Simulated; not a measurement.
## CoSi (P2_13): zone-centre modes under pressure

Wanted: Grüneisen parameters and pressure coefficients of the modes of CoSi (P2_13).

Program: an electronic-structure code. Level of theory: DFT PBEsol, scalar-relativistic, plane waves, PAW; PAW set soft_1. Results are calculated unless marked as measured.

The database entry behind the starting cell differs from later determinations by our own check (0.1 to 0.3 % short, probably kX units), so it need not match the best structure at ambient conditions.

## 1. The structure

The structure is cubic, space group P2_13 (No. 198). The conventional cell has a = 4.438 Å, b = 4.438 Å, c = 4.438 Å, α = 90.00°, β = 90.00°, γ = 90.00°. Nearest to Si lie 7 Co at 2.28 to 2.47 Å. Nearest to Co lie 7 Si at 2.28 to 2.47 Å. Farther neighbours are not listed.

## 2. Bringing the structure to rest

The cell and atoms are relaxed, since residual forces and stress would shift the frequencies.

Input file input.yaml:

```yaml
crystal:
  lattice:
    - [4.438, 0.0, 0.0]
    - [0.0, 4.438, 0.0]
    - [0.0, 0.0, 4.438]
  atoms:
    - { symbol: Si, position: [0.843, 0.843, 0.843] }
    - { symbol: Si, position: [0.657, 0.157, 0.343] }
    - { symbol: Si, position: [0.343, 0.657, 0.157] }
    - { symbol: Si, position: [0.157, 0.343, 0.657] }
    - { symbol: Co, position: [0.14, 0.14, 0.14] }
    - { symbol: Co, position: [0.36, 0.86, 0.64] }
    - { symbol: Co, position: [0.64, 0.36, 0.86] }
    - { symbol: Co, position: [0.86, 0.64, 0.36] }
kpoints:
  mp_grid: { grid: [8, 8, 8] }
hamiltonian:
  xc: pbesol
  pseudopotentials: { kind: paw, paw: { folder: soft_1 }, xc_functional: pbe }
scf:
  occupations: { method: gaussian, width: 0.1 }
output:
  forces: true
  stress: true
  eigenvalues: true
  write_density: true
  write_potential: true
  elf: true
  volumetric_format: npy
relax:
  adjacent_minimum: "off"
  f_tol: 0.005
  max_steps: 80
  cell: { stress_tol: 0.05 }
```

The run is started by

```console
$ dft run input.yaml --threads 4 --pin off --max-ram 16384MiB --backend cpu --events-out ev --progress --plain --runs-dir out
```

Numbers of over 12 decimals in the logs are rounded to 6 here.

Log:

```text
Engine: dft, x86_64-unknown-linux-gnu
Pseudopotentials: kind: paw
Pseudopotential: Si, paw, valence charge 4, recommended cutoff 420 eV (normal), soft_1/Si.paw
Pseudopotential: Co, paw, valence charge 17, recommended cutoff 420 eV (normal), soft_1/Co.paw
Functional definition: PBEsol
  exchange = pbesol_x
  correlation = pbesol_c
Crystal: 8 atoms, lattice volume = 87.410 Å³
Basis set: ecut = 420 eV, 1743 PW (Γ), exchange–correlation on 60×60×60 points (8 copies of the dense FFT grid, shifted against one another)
Bands: 51, of which v1, the nominal top of the filled ones, is band 42 counted from 1 (41 counted from 0)
Symmetry: 12 space group operations
Space group: P213 (ITA 198), of the structure as read, at distance tolerance 4.4e-5 Å
k-points: 45 of 512 (time reversal used)
Non-local potential: Si, projectors of the file, l = 0: 2, l = 1: 2, l = 2: 1
Non-local potential: Co, projectors of the file, l = 0: 3, l = 1: 2, l = 2: 3, l = 3: 1
PAW form: soft (Blöchl's): semilocal exchange-correlation on the pseudo side does not see the compensation charge
PAW frozen core: Si, regenerated for the run's functional, and the local potential with it (the file was generated under x = pbe(κ = 0.804, μ = 0.219515), c = pbe(β = 0.066725))
PAW frozen core: Co, regenerated for the run's functional, and the local potential with it (the file was generated under x = pbe(κ = 0.804, μ = 0.219515), c = pbe(β = 0.066725))
PAW one-centre angular grid: Si, 110 points (default); XC on 64 Gauss nodes
PAW one-centre angular grid: Co, 590 points (default); XC on 64 Gauss nodes
Initial density: superposition of atomic densities (chi_scale 0.1, normalization cell, long waves kept (reshape's long-wave potential 0.00 eV rms))
Initial wavefunctions: pseudopotential atomic-orbital guess
Functional: x = pbesol(κ = 0.804, μ = 0.123457), c = pbesol(β = 0.046)
SCF iter   1: F=—  HF=-22865.295745 eV  |F-HF|=—  |Δ(HF+E_count)|=         —  Δρ=1.03e-1  dr2=9.92e0  ethr=3.10e-3  ⟨swp⟩=6.8  Hψ=8885  notcnv=0  defer=8
preconditioner: auto → Kerker (q_TF=auto, 2.710 Å⁻¹)  [metal: Δε(μ)=0.013 eV  Ē_g=6.922 eV  σ=0.100 eV  W_gap=0.07  n_scr=26 (ndim 8)  ℏωp=28.6 eV  f_vac=0.000  D(μ)=1.57/eV (n_scr^D=6)]
SCF iter   2: F=—  HF=-22864.484303 eV  |F-HF|=—  |Δ(HF+E_count)|=   8.11e-1  Δρ=5.13e-2  dr2=3.20e0  ethr=3.10e-3  ⟨swp⟩=2.0  Hψ=2948  notcnv=0  defer=130
preconditioner: auto → Resta (q_TF=auto, 2.710 Å⁻¹)  ε∞=18.5  [insulator: Δε(μ)=0.121 eV  Ē_g=6.840 eV  σ=0.100 eV  W_gap=0.52  n_scr=26 (ndim 8)  ℏωp=28.6 eV  f_vac=0.000  D(μ)=1.47/eV (n_scr^D=6)  ε∞_Penn≈18.5]
SCF iter   3: F=—  HF=-22863.727939 eV  |F-HF|=—  |Δ(HF+E_count)|=   7.56e-1  Δρ=1.48e-2  dr2=2.31e-1  ethr=3.10e-3  ⟨swp⟩=2.0  Hψ=3612  notcnv=0  defer=130
SCF iter   4: F=—  HF=-22863.696416 eV  |F-HF|=—  |Δ(HF+E_count)|=   3.15e-2  Δρ=6.24e-3  dr2=1.81e-2  ethr=2.75e-4  ⟨swp⟩=2.8  Hψ=3901  notcnv=0  defer=124
SCF iter   5: F=—  HF=-22863.697359 eV  |F-HF|=—  |Δ(HF+E_count)|=   9.43e-4  Δρ=1.26e-3  dr2=2.01e-3  ethr=2.15e-5  ⟨swp⟩=1.8  Hψ=2743  notcnv=0  defer=124
SCF iter   6: F=—  HF=-22863.696743 eV  |F-HF|=—  |Δ(HF+E_count)|=   6.16e-4  Δρ=2.76e-4  dr2=9.33e-5  ethr=2.39e-6  ⟨swp⟩=2.2  Hψ=2909  notcnv=0  defer=124
SCF iter   7: F=—  HF=-22863.696740 eV  |F-HF|=—  |Δ(HF+E_count)|=   3.37e-6  Δρ=4.04e-5  dr2=1.02e-6  ethr=1.11e-7  ⟨swp⟩=2.1  Hψ=3237  notcnv=0  defer=124
SCF iter   8: F=-22863.696739 eV  HF=-22863.696739 eV  |F-HF|=3.07e-8  |Δ(HF+E_count)|=   4.77e-7  Δρ=9.75e-6  dr2=5.27e-8  ethr=1.19e-10  ⟨swp⟩=14.8  Hψ=18514  notcnv=0
SCF 1 converged in 8 iterations: F = -22863.696739 eV  dr2 = 5.27e-8
  Residual-converged pass: ⟨swp⟩=1.0  Hψ=2475  notcnv=0  max |occ|·‖R‖ = 7.0e-9 eV (tolerance 1.0e-8 eV)  dr2=5.27e-8  dr2_onsite=1.56e-8  max |Δocc| = 3.5e-11
  greatest PAW one-centre occupation: 1.001 electrons in one spin orbital (limit 2), on the Co atom at site 7 (counted from 0), in its partial waves of l = 1
relax step   1: F+E_penalty+E_count = -22863.69673931 eV  Δ(F+E_penalty+E_count) = +0.000e0 eV  max|allowed force component| = 1.316e-1 eV/Å  Δτ_max = 0.0000 Å  P = -7.142 GPa  Ω = 87.410 Å³  (8 SCF iters, dr2 threshold 1.00e-7 eV, accepted)
Crystal: 8 atoms, lattice volume = 85.755 Å³
Initial density: handed on by an earlier stage of this run
Initial wavefunctions: those handed on with the density
iter 1 solved again at ethr=2.64e-6 eV; its pass at ethr=3.10e-3 eV (dr2=2.22e-3 eV) is discarded
SCF iter   1: F=—  HF=-22863.760919 eV  |F-HF|=—  |Δ(HF+E_count)|=         —  Δρ=1.76e-3  dr2=2.13e-3  ethr=2.64e-6  ⟨swp⟩=1.7  Hψ=9997  notcnv=0
preconditioner: auto → Resta (q_TF=auto, 2.719 Å⁻¹)  ε∞=19.1  [insulator: Δε(μ)=0.142 eV  Ē_g=6.804 eV  σ=0.100 eV  W_gap=0.56  n_scr=26 (ndim 8)  ℏωp=28.9 eV  f_vac=0.000  D(μ)=1.35/eV (n_scr^D=6)  ε∞_Penn≈19.1]
SCF iter   2: F=—  HF=-22863.760488 eV  |F-HF|=—  |Δ(HF+E_count)|=   4.31e-4  Δρ=1.02e-3  dr2=7.96e-4  ethr=2.54e-6  ⟨swp⟩=1.0  Hψ=2295  notcnv=0
SCF iter   3: F=—  HF=-22863.760277 eV  |F-HF|=—  |Δ(HF+E_count)|=   2.11e-4  Δρ=1.29e-4  dr2=1.37e-5  ethr=9.48e-7  ⟨swp⟩=2.0  Hψ=3470  notcnv=0
SCF iter   4: F=—  HF=-22863.760271 eV  |F-HF|=—  |Δ(HF+E_count)|=   6.05e-6  Δρ=6.78e-5  dr2=3.63e-6  ethr=1.63e-8  ⟨swp⟩=2.0  Hψ=3879  notcnv=0
iter 5 did not close the SCF: its close was put off for the readings that it lacked (scf_convergence_deferred on its scf_iter line)
SCF iter   5: F=-22863.760271 eV  HF=-22863.760271 eV  |F-HF|=7.90e-8  |Δ(HF+E_count)|=   4.03e-7  Δρ=1.96e-5  dr2=1.88e-7  ethr=4.32e-9  ⟨swp⟩=2.0  Hψ=2915  notcnv=0
SCF iter   6: F=-22863.760271 eV  HF=-22863.760271 eV  |F-HF|=1.64e-9  |Δ(HF+E_count)|=   2.78e-8  Δρ=2.04e-6  dr2=3.10e-9  ethr=2.24e-10  ⟨swp⟩=6.2  Hψ=14273  notcnv=0
SCF 2 converged in 6 iterations: F = -22863.760271 eV  dr2 = 3.10e-9
relax step   2: F+E_penalty+E_count = -22863.76027083 eV  Δ(F+E_penalty+E_count) = -6.353e-2 eV  max|allowed force component| = 1.281e-1 eV/Å  Δτ_max = 0.0101 Å  P = -3.169 GPa  Ω = 85.755 Å³  energy of the carried Pulay correction = +7.777e-4 eV  (6 SCF iters, dr2 threshold 8.00e-7 eV, accepted)
Crystal: 8 atoms, lattice volume = 84.157 Å³
Basis set: ecut = 420 eV, 1647 PW (Γ), exchange–correlation on 60×60×60 points (8 copies of the dense FFT grid, shifted against one another)
iter 1 solved again at ethr=1.29e-5 eV; its pass at ethr=3.10e-3 eV (dr2=1.08e-2 eV) is discarded
SCF iter   1: F=—  HF=-22863.791742 eV  |F-HF|=—  |Δ(HF+E_count)|=         —  Δρ=3.71e-3  dr2=1.08e-2  ethr=1.29e-5  ⟨swp⟩=1.2  Hψ=10432  notcnv=0
preconditioner: auto → Resta (q_TF=auto, 2.727 Å⁻¹)  ε∞=18.8  [insulator: Δε(μ)=0.147 eV  Ē_g=6.927 eV  σ=0.100 eV  W_gap=0.56  n_scr=26 (ndim 8)  ℏωp=29.2 eV  f_vac=0.000  D(μ)=1.26/eV (n_scr^D=6)  ε∞_Penn≈18.8]
SCF iter   2: F=—  HF=-22863.789207 eV  |F-HF|=—  |Δ(HF+E_count)|=   2.54e-3  Δρ=2.15e-3  dr2=3.89e-3  ethr=1.29e-5  ⟨swp⟩=1.0  Hψ=2295  notcnv=0
SCF iter   3: F=—  HF=-22863.787795 eV  |F-HF|=—  |Δ(HF+E_count)|=   1.41e-3  Δρ=2.22e-4  dr2=2.22e-5  ethr=4.63e-6  ⟨swp⟩=2.0  Hψ=3470  notcnv=0
SCF iter   4: F=—  HF=-22863.787888 eV  |F-HF|=—  |Δ(HF+E_count)|=   9.30e-5  Δρ=1.20e-4  dr2=8.80e-6  ethr=2.65e-8  ⟨swp⟩=2.0  Hψ=4010  notcnv=0
iter 5 did not close the SCF: its close was put off for the readings that it lacked (scf_convergence_deferred on its scf_iter line)
SCF iter   5: F=-22863.787886 eV  HF=-22863.787886 eV  |F-HF|=9.41e-8  |Δ(HF+E_count)|=   1.34e-6  Δρ=2.13e-5  dr2=2.49e-7  ethr=1.05e-8  ⟨swp⟩=2.0  Hψ=2870  notcnv=0
SCF iter   6: F=-22863.787886 eV  HF=-22863.787886 eV  |F-HF|=1.54e-8  |Δ(HF+E_count)|=   2.57e-8  Δρ=5.40e-6  dr2=1.73e-8  ethr=2.96e-10  ⟨swp⟩=7.0  Hψ=15450  notcnv=0
SCF 3 converged in 6 iterations: F = -22863.787886 eV  dr2 = 1.73e-8
  greatest PAW one-centre occupation: 1.001 electrons in one spin orbital (limit 2), on the Co atom at site 6 (counted from 0), in its partial waves of l = 1
relax step   3: F+E_penalty+E_count = -22863.78788640 eV  Δ(F+E_penalty+E_count) = -2.762e-2 eV  max|allowed force component| = 5.170e-2 eV/Å  Δτ_max = 0.0234 Å  P = +0.829 GPa  Ω = 84.157 Å³  energy of the carried Pulay correction = +1.543e-3 eV  (6 SCF iters, dr2 threshold 8.00e-7 eV, accepted)
[...]
relax step   4: F+E_penalty+E_count = -22863.78988902 eV  Δ(F+E_penalty+E_count) = -2.003e-3 eV  max|allowed force component| = 1.805e-2 eV/Å  Δτ_max = 0.0065 Å  P = +0.334 GPa  Ω = 84.282 Å³  energy of the carried Pulay correction = +1.482e-3 eV  (6 SCF iters, dr2 threshold 8.00e-7 eV, accepted)
[...]
relax step   5: F+E_penalty+E_count = -22863.79018307 eV  Δ(F+E_penalty+E_count) = -2.941e-4 eV  max|allowed force component| = 2.551e-3 eV/Å  Δτ_max = 0.0035 Å  P = +0.006 GPa  Ω = 84.370 Å³  energy of the carried Pulay correction = +1.440e-3 eV  (6 SCF iters, dr2 threshold 2.78e-7 eV, accepted)
Initial wavefunctions: pseudopotential atomic-orbital guess (no wavefunctions were taken with the density)
iter 1 solved again at ethr=1.46e-6 eV; its pass at ethr=3.10e-3 eV (dr2=1.22e-3 eV) is discarded
SCF iter   1: F=—  HF=-22863.788641 eV  |F-HF|=—  |Δ(HF+E_count)|=         —  Δρ=5.46e-5  dr2=3.75e-7  ethr=1.46e-6  ⟨swp⟩=2.8  Hψ=13841  notcnv=0
eigensolver tolerance schedule: the retry pair's looser diagonalisation over-reported the residual by 3264.77 of it (diagonalisation noise at an unbounded share of the residual, at the tolerance the schedule requests for it); recorded, not acted on — ethr = c·dr2/N_el stays at c = 1.0e-1
preconditioner: auto → Resta (q_TF=auto, 2.726 Å⁻¹)  ε∞=18.8  [insulator: Δε(μ)=0.146 eV  Ē_g=6.905 eV  σ=0.100 eV  W_gap=0.56  n_scr=26 (ndim 8)  ℏωp=29.2 eV  f_vac=0.000  D(μ)=1.26/eV (n_scr^D=6)  ε∞_Penn≈18.8]
SCF iter   2: F=—  HF=-22863.788756 eV  |F-HF|=—  |Δ(HF+E_count)|=   1.15e-4  Δρ=4.15e-5  dr2=6.70e-7  ethr=4.46e-10  ⟨swp⟩=2.5  Hψ=4664  notcnv=0
SCF iter   3: F=—  HF=-22863.788756 eV  |F-HF|=—  |Δ(HF+E_count)|=   3.23e-8  Δρ=8.44e-6  dr2=1.24e-8  ethr=4.46e-10  ⟨swp⟩=2.1  Hψ=2836  notcnv=0
SCF iter   4: F=—  HF=-22863.788756 eV  |F-HF|=—  |Δ(HF+E_count)|=  9.50e-10  Δρ=2.32e-6  dr2=1.54e-9  ethr=1.48e-11  ⟨swp⟩=2.0  Hψ=4015  notcnv=0
SCF iter   5: F=—  HF=-22863.788756 eV  |F-HF|=—  |Δ(HF+E_count)|=   2.60e-9  Δρ=7.78e-7  dr2=3.22e-10  ethr=1.83e-12  ⟨swp⟩=2.0  Hψ=4190  notcnv=0
SCF iter   6: F=-22863.788756 eV  HF=-22863.788756 eV  |F-HF|=3.64e-12  |Δ(HF+E_count)|=  1.46e-11  Δρ=5.87e-8  dr2=2.67e-12  ethr=1.00e-12  ⟨swp⟩=6.4  Hψ=10718  notcnv=0
SCF 6 converged in 6 iterations: F = -22863.788756 eV  dr2 = 2.67e-12
relax step   6: F+E_penalty+E_count = -22863.78875631 eV  Δ(F+E_penalty+E_count) = +1.427e-3 eV  max|allowed force component| = 2.569e-3 eV/Å  Δτ_max = 0.0000 Å  P = +0.007 GPa  Ω = 84.370 Å³  stress off target by 7.02e-3 GPa  SCF on the basis re-selected at this cell (its energy is not comparable with the rows above)  (6 SCF iters)
basis re-selected at this cell: Δ(F+E_penalty+E_count) = +1.427e-3 eV, ΔP = +0.001 GPa vs the last step (what re-selecting the basis moved, of the pressure what is left beyond the Pulay correction that the steps carried, after the strain that the cell walked since its last selection, with what the two solves' SCF thresholds leave and, on support functions, any second-order correction that the steps lacked; it is no m [...]
SCF converged after 6 iterations
Free energy (F): -22863.788756 eV
Harris-Foulkes:  -22863.788756 eV  (|F-HF|=3.64e-12)
Internal energy: -22863.782464 eV  (E = F + TS)
E sigma→0 (E₀):  -22863.785610 eV
Entropy (-TS):   -0.006292 eV (-0.787 meV/atom)
Fermi energy:    17.177785 eV
--- Per-component energies (eV) ---
  E_band       = -907.317797
  E_kinetic    = 1373.795428
  E_local      = -13328.279106  (includes V_loc(G=0)·N_el)
  E_nonlocal   = 1847.180676
  E_hartree    = 6071.927751
  E_xc         = -606.737703
  E_vxc        = -686.675966  (∫ρ·V_xc dr)
  E_paw        = -8164.747509  (= ΣΔE_a)
  E_vpaw       = -2257.194303  (= ΣTr[D̂ρ^β])
  E_aug_tail   = 0.000074  (compensation charges beyond the density's cutoff)
  E_ewald      = -10057.801996
  E_core_change = 0.879921  (= ΣΔE_core)
  E_smearing   = -0.006292  (= −TS)
  E_closure    = 0.000000  (closes the sum)
  Σ components = -22863.788756   (vs F -22863.788756, Δ=0.00e0)
--- Forces (eV/Å), atoms counted from 1 ---
  atom   1  Si    -0.00256883    -0.00256883    -0.00256883
  atom   2  Si     0.00256883     0.00256883    -0.00256883
  atom   3  Si    -0.00256883     0.00256883     0.00256883
  atom   4  Si     0.00256883    -0.00256883     0.00256883
  atom   5  Co    -0.00010186    -0.00010186    -0.00010186
  atom   6  Co     0.00010186     0.00010186    -0.00010186
  atom   7  Co    -0.00010186     0.00010186     0.00010186
  atom   8  Co     0.00010186    -0.00010186     0.00010186
  max |Σ_I F_I| component: 9.25e-17 eV/Å
--- Stress (GPa, compression-positive) ---
        0.007022       0.000000       0.000000
        0.000000       0.007022      -0.000000
        0.000000      -0.000000       0.007022
  P = ⅓ Tr σ = 0.0070 GPa (0.070 kbar)
--- Band table (eV; the first three rows and the last of 45) ---
  k-point 0: bands = [... 38 lower, 16.3522, 16.3522, 17.1616, 17.1616, 17.1616, 19.8176, 19.8176, 19.8176, ... 5 higher]
  k-point 1: bands = [... 38 lower, 16.3572, 16.3834, 16.9669, 17.1122, 17.4706, 19.3141, 19.4354, 19.7129, ... 5 higher]
  k-point 2: bands = [... 38 lower, 16.3767, 16.4752, 16.8365, 16.9725, 17.9261, 18.9364, 18.9642, 19.1901, ... 5 higher]
  k-point 44: bands = [... 38 lower, 15.8802, 15.8802, 16.9324, 16.9324, 16.9324, 16.9324, 22.7624, 22.7624, ... 5 higher]
--- Relaxed structure (5 steps of the walk, 5 accepted, 1 SCFs on fresh bases) ---
  F+E_penalty+E_count = -22863.78875631 eV   max|allowed force component| = 2.569e-3 eV/Å   (the final SCF, on the basis selected at the relaxed cell)
  cell:  # Å, volume = 84.3701 Å³
    - [4.385941, 0, 0]
    - [0, 4.385941, 0]
    - [0, 0, 4.385941]
  atoms:
    - { symbol: Si, position: [0.843329, 0.843329, 0.843329] }
    - { symbol: Si, position: [0.656671, 0.156671, 0.343329] }
    - { symbol: Si, position: [0.343329, 0.656671, 0.156671] }
    - { symbol: Si, position: [0.156671, 0.343329, 0.656671] }
    - { symbol: Co, position: [0.145645, 0.145645, 0.145645] }
    - { symbol: Co, position: [0.354355, 0.854355, 0.645645] }
    - { symbol: Co, position: [0.645645, 0.354355, 0.854355] }
    - { symbol: Co, position: [0.854355, 0.645645, 0.354355] }
```

Elapsed: 47 s, on 4 threads of Intel Xeon Platinum 8259CL at 2.50GHz (Skylake/Cascade Lake), shared host; peak memory 0.54 GiB.

This run has no spin polarisation, although Co can carry a moment.

Step by step:

```
step  energy less that of the first step (eV)  largest force component (eV/Å)  pressure (GPa)  volume (Å³)
   1                                   0.0000                          0.1316           -7.14        87.41
   2                                  -0.0635                          0.1281           -3.17        85.75
   3                                  -0.0911                          0.0517            0.83        84.16
   4                                  -0.0932                          0.0180            0.33        84.28
   5                                  -0.0934                          0.0026            0.01        84.37
  6*                                  -0.0920                          0.0026            0.01        84.37
```

Relaxation steps marked * repeat the geometry before them on a plane-wave basis chosen anew for their cell, so energy and pressure can jump there.

Forces are held to the 12 operations that the run works with; a distortion that breaks them can't arise in this run.

```
conventional cell, symmetrised  before  after  change
                         a (Å)   4.438  4.386  -1.2 %
                         b (Å)   4.438  4.386  -1.2 %
                         c (Å)   4.438  4.386  -1.2 %
              volume (Å³/atom)   10.93  10.55  -3.5 %
```

The atoms that moved most (Å, as changes of fractional coordinates times the final cell):

```
atom      dx      dy      dz  length
 Co5   0.025   0.025   0.025   0.043
 Co6  -0.025  -0.025   0.025   0.043
 Co8  -0.025   0.025  -0.025   0.043
 Co7   0.025  -0.025  -0.025   0.043
```

Numbers from this step:

| Item | Value |
| --- | --- |
| pressure | 0.007022 GPa |
| volume per atom | 10.55 Å³ |
| gap on the k-mesh | 0 eV |

Valence density in the ac plane at fractional y = 0.146, with atoms of Si and Co within 0.2 Å of it. It is the smooth field of the valence electrons, not physical close to the nuclei.

Values in e/Å³, 14 rows by 14 columns, each cell a mean:
```
 0  1  1  1  0  0  0  0  0  1  0  0  0  0
 0  0  0  0  0  0  0  0  1  1  1  0  0  0
 0  0  0  0  0  0  0  0  0  1  1  0  0  0
 0  0  0  0  0  0  0  0  0  0  0  0  0  0
 0  0  0  0  0  0  0  0  0  0  0  0  0  0
 0  0  0  0  0  0  0  0  0  0  0  0  0  0
 0  0  0  0  0  0  0  0  0  0  0  0  0  0
 0  0  0  0  0  0  0  0  0  0  0  0  0  0
 0  0  1  0  0  0  0  0  0  0  0  0  0  0
 1  2  3  2  1  0  0  0  0  0  0  0  0  0
 3 11 17  8  2  1  0  0  0  0  0  0  0  1
 5 24 41 17  3  1  0  0  0  0  0  0  0  1
 3 15 24 11  2  0  0  0  0  0  0  0  0  1
 1  3  5  3  1  0  0  0  0  0  0  0  0  0
```
Columns run along a (4.4 Å), rows up along c (4.4 Å). Atoms in or near the plane, at fractional coordinates: Si at (0.66, 0.34), Co at (0.15, 0.15).

Electrostatic potential energy in the ac plane at fractional y = 0.146, with atoms of Si and Co within 0.2 Å of it. With pseudopotentials it is smooth inside the atoms' cores, unlike the true potential.

Ten even steps from '0' (-28 eV) to '9' (18 eV), each cell a mean:
```
87689999888999
99999999878999
98889999878999
87778999999999
87678999999999
88778999888999
98889997545799
99999984222489
98889972373279
63247972363278
20004885222587
00002898656896
10003899989997
41026999999999
```
Columns run along a (4.4 Å; values clipped at the 3rd and 97th percentile), rows up along c (4.4 Å). Atoms in or near the plane, at fractional coordinates: Si at (0.66, 0.34), Co at (0.15, 0.15).

ELF in the ac plane at fractional y = 0.146, with atoms of Si and Co within 0.2 Å of it. It is the smooth field of the valence electrons, not physical close to the nuclei.

Values, 14 rows by 14 columns, each cell a mean:
```
0.24 0.22 0.22 0.20 0.21 0.26 0.25 0.18 0.19 0.23 0.27 0.35 0.41 0.35
0.41 0.38 0.37 0.38 0.38 0.34 0.25 0.17 0.18 0.23 0.27 0.35 0.44 0.45
0.52 0.55 0.57 0.56 0.50 0.39 0.29 0.19 0.18 0.21 0.27 0.35 0.43 0.47
0.49 0.55 0.61 0.62 0.54 0.41 0.33 0.26 0.23 0.24 0.29 0.34 0.38 0.42
0.42 0.51 0.61 0.64 0.55 0.41 0.35 0.36 0.38 0.39 0.38 0.35 0.31 0.32
0.38 0.51 0.63 0.64 0.55 0.42 0.41 0.51 0.58 0.59 0.52 0.39 0.28 0.27
0.39 0.52 0.62 0.61 0.52 0.45 0.50 0.60 0.61 0.56 0.50 0.43 0.34 0.30
0.38 0.41 0.45 0.45 0.44 0.49 0.58 0.53 0.39 0.32 0.29 0.39 0.46 0.41
0.29 0.25 0.24 0.25 0.31 0.49 0.62 0.46 0.32 0.39 0.30 0.42 0.57 0.46
0.24 0.27 0.29 0.23 0.22 0.42 0.64 0.51 0.33 0.35 0.34 0.52 0.62 0.41
0.30 0.44 0.53 0.39 0.25 0.33 0.59 0.62 0.45 0.36 0.44 0.60 0.53 0.30
0.35 0.60 0.74 0.53 0.29 0.26 0.47 0.62 0.61 0.58 0.59 0.59 0.39 0.23
0.30 0.49 0.60 0.44 0.25 0.20 0.34 0.47 0.51 0.53 0.51 0.47 0.31 0.19
0.21 0.30 0.35 0.28 0.17 0.19 0.28 0.30 0.31 0.33 0.36 0.38 0.34 0.22
```
Columns run along a (4.4 Å), rows up along c (4.4 Å). Atoms in or near the plane, at fractional coordinates: Si at (0.66, 0.34), Co at (0.15, 0.15).

In this step the volume went from 10.93 to 10.55 Å³/atom.

(Part 1 of 3 ends here.)

[Logs are printed without paths, hosts, clocks, repeated set-up lines and the standing remarks that a program may print on its own settings, such as how far it seeks lower states.]

[Hosts, paths, dates, database ids (printed as entryN), source tags and the programs' standing remarks are cut or masked in the printed files.]
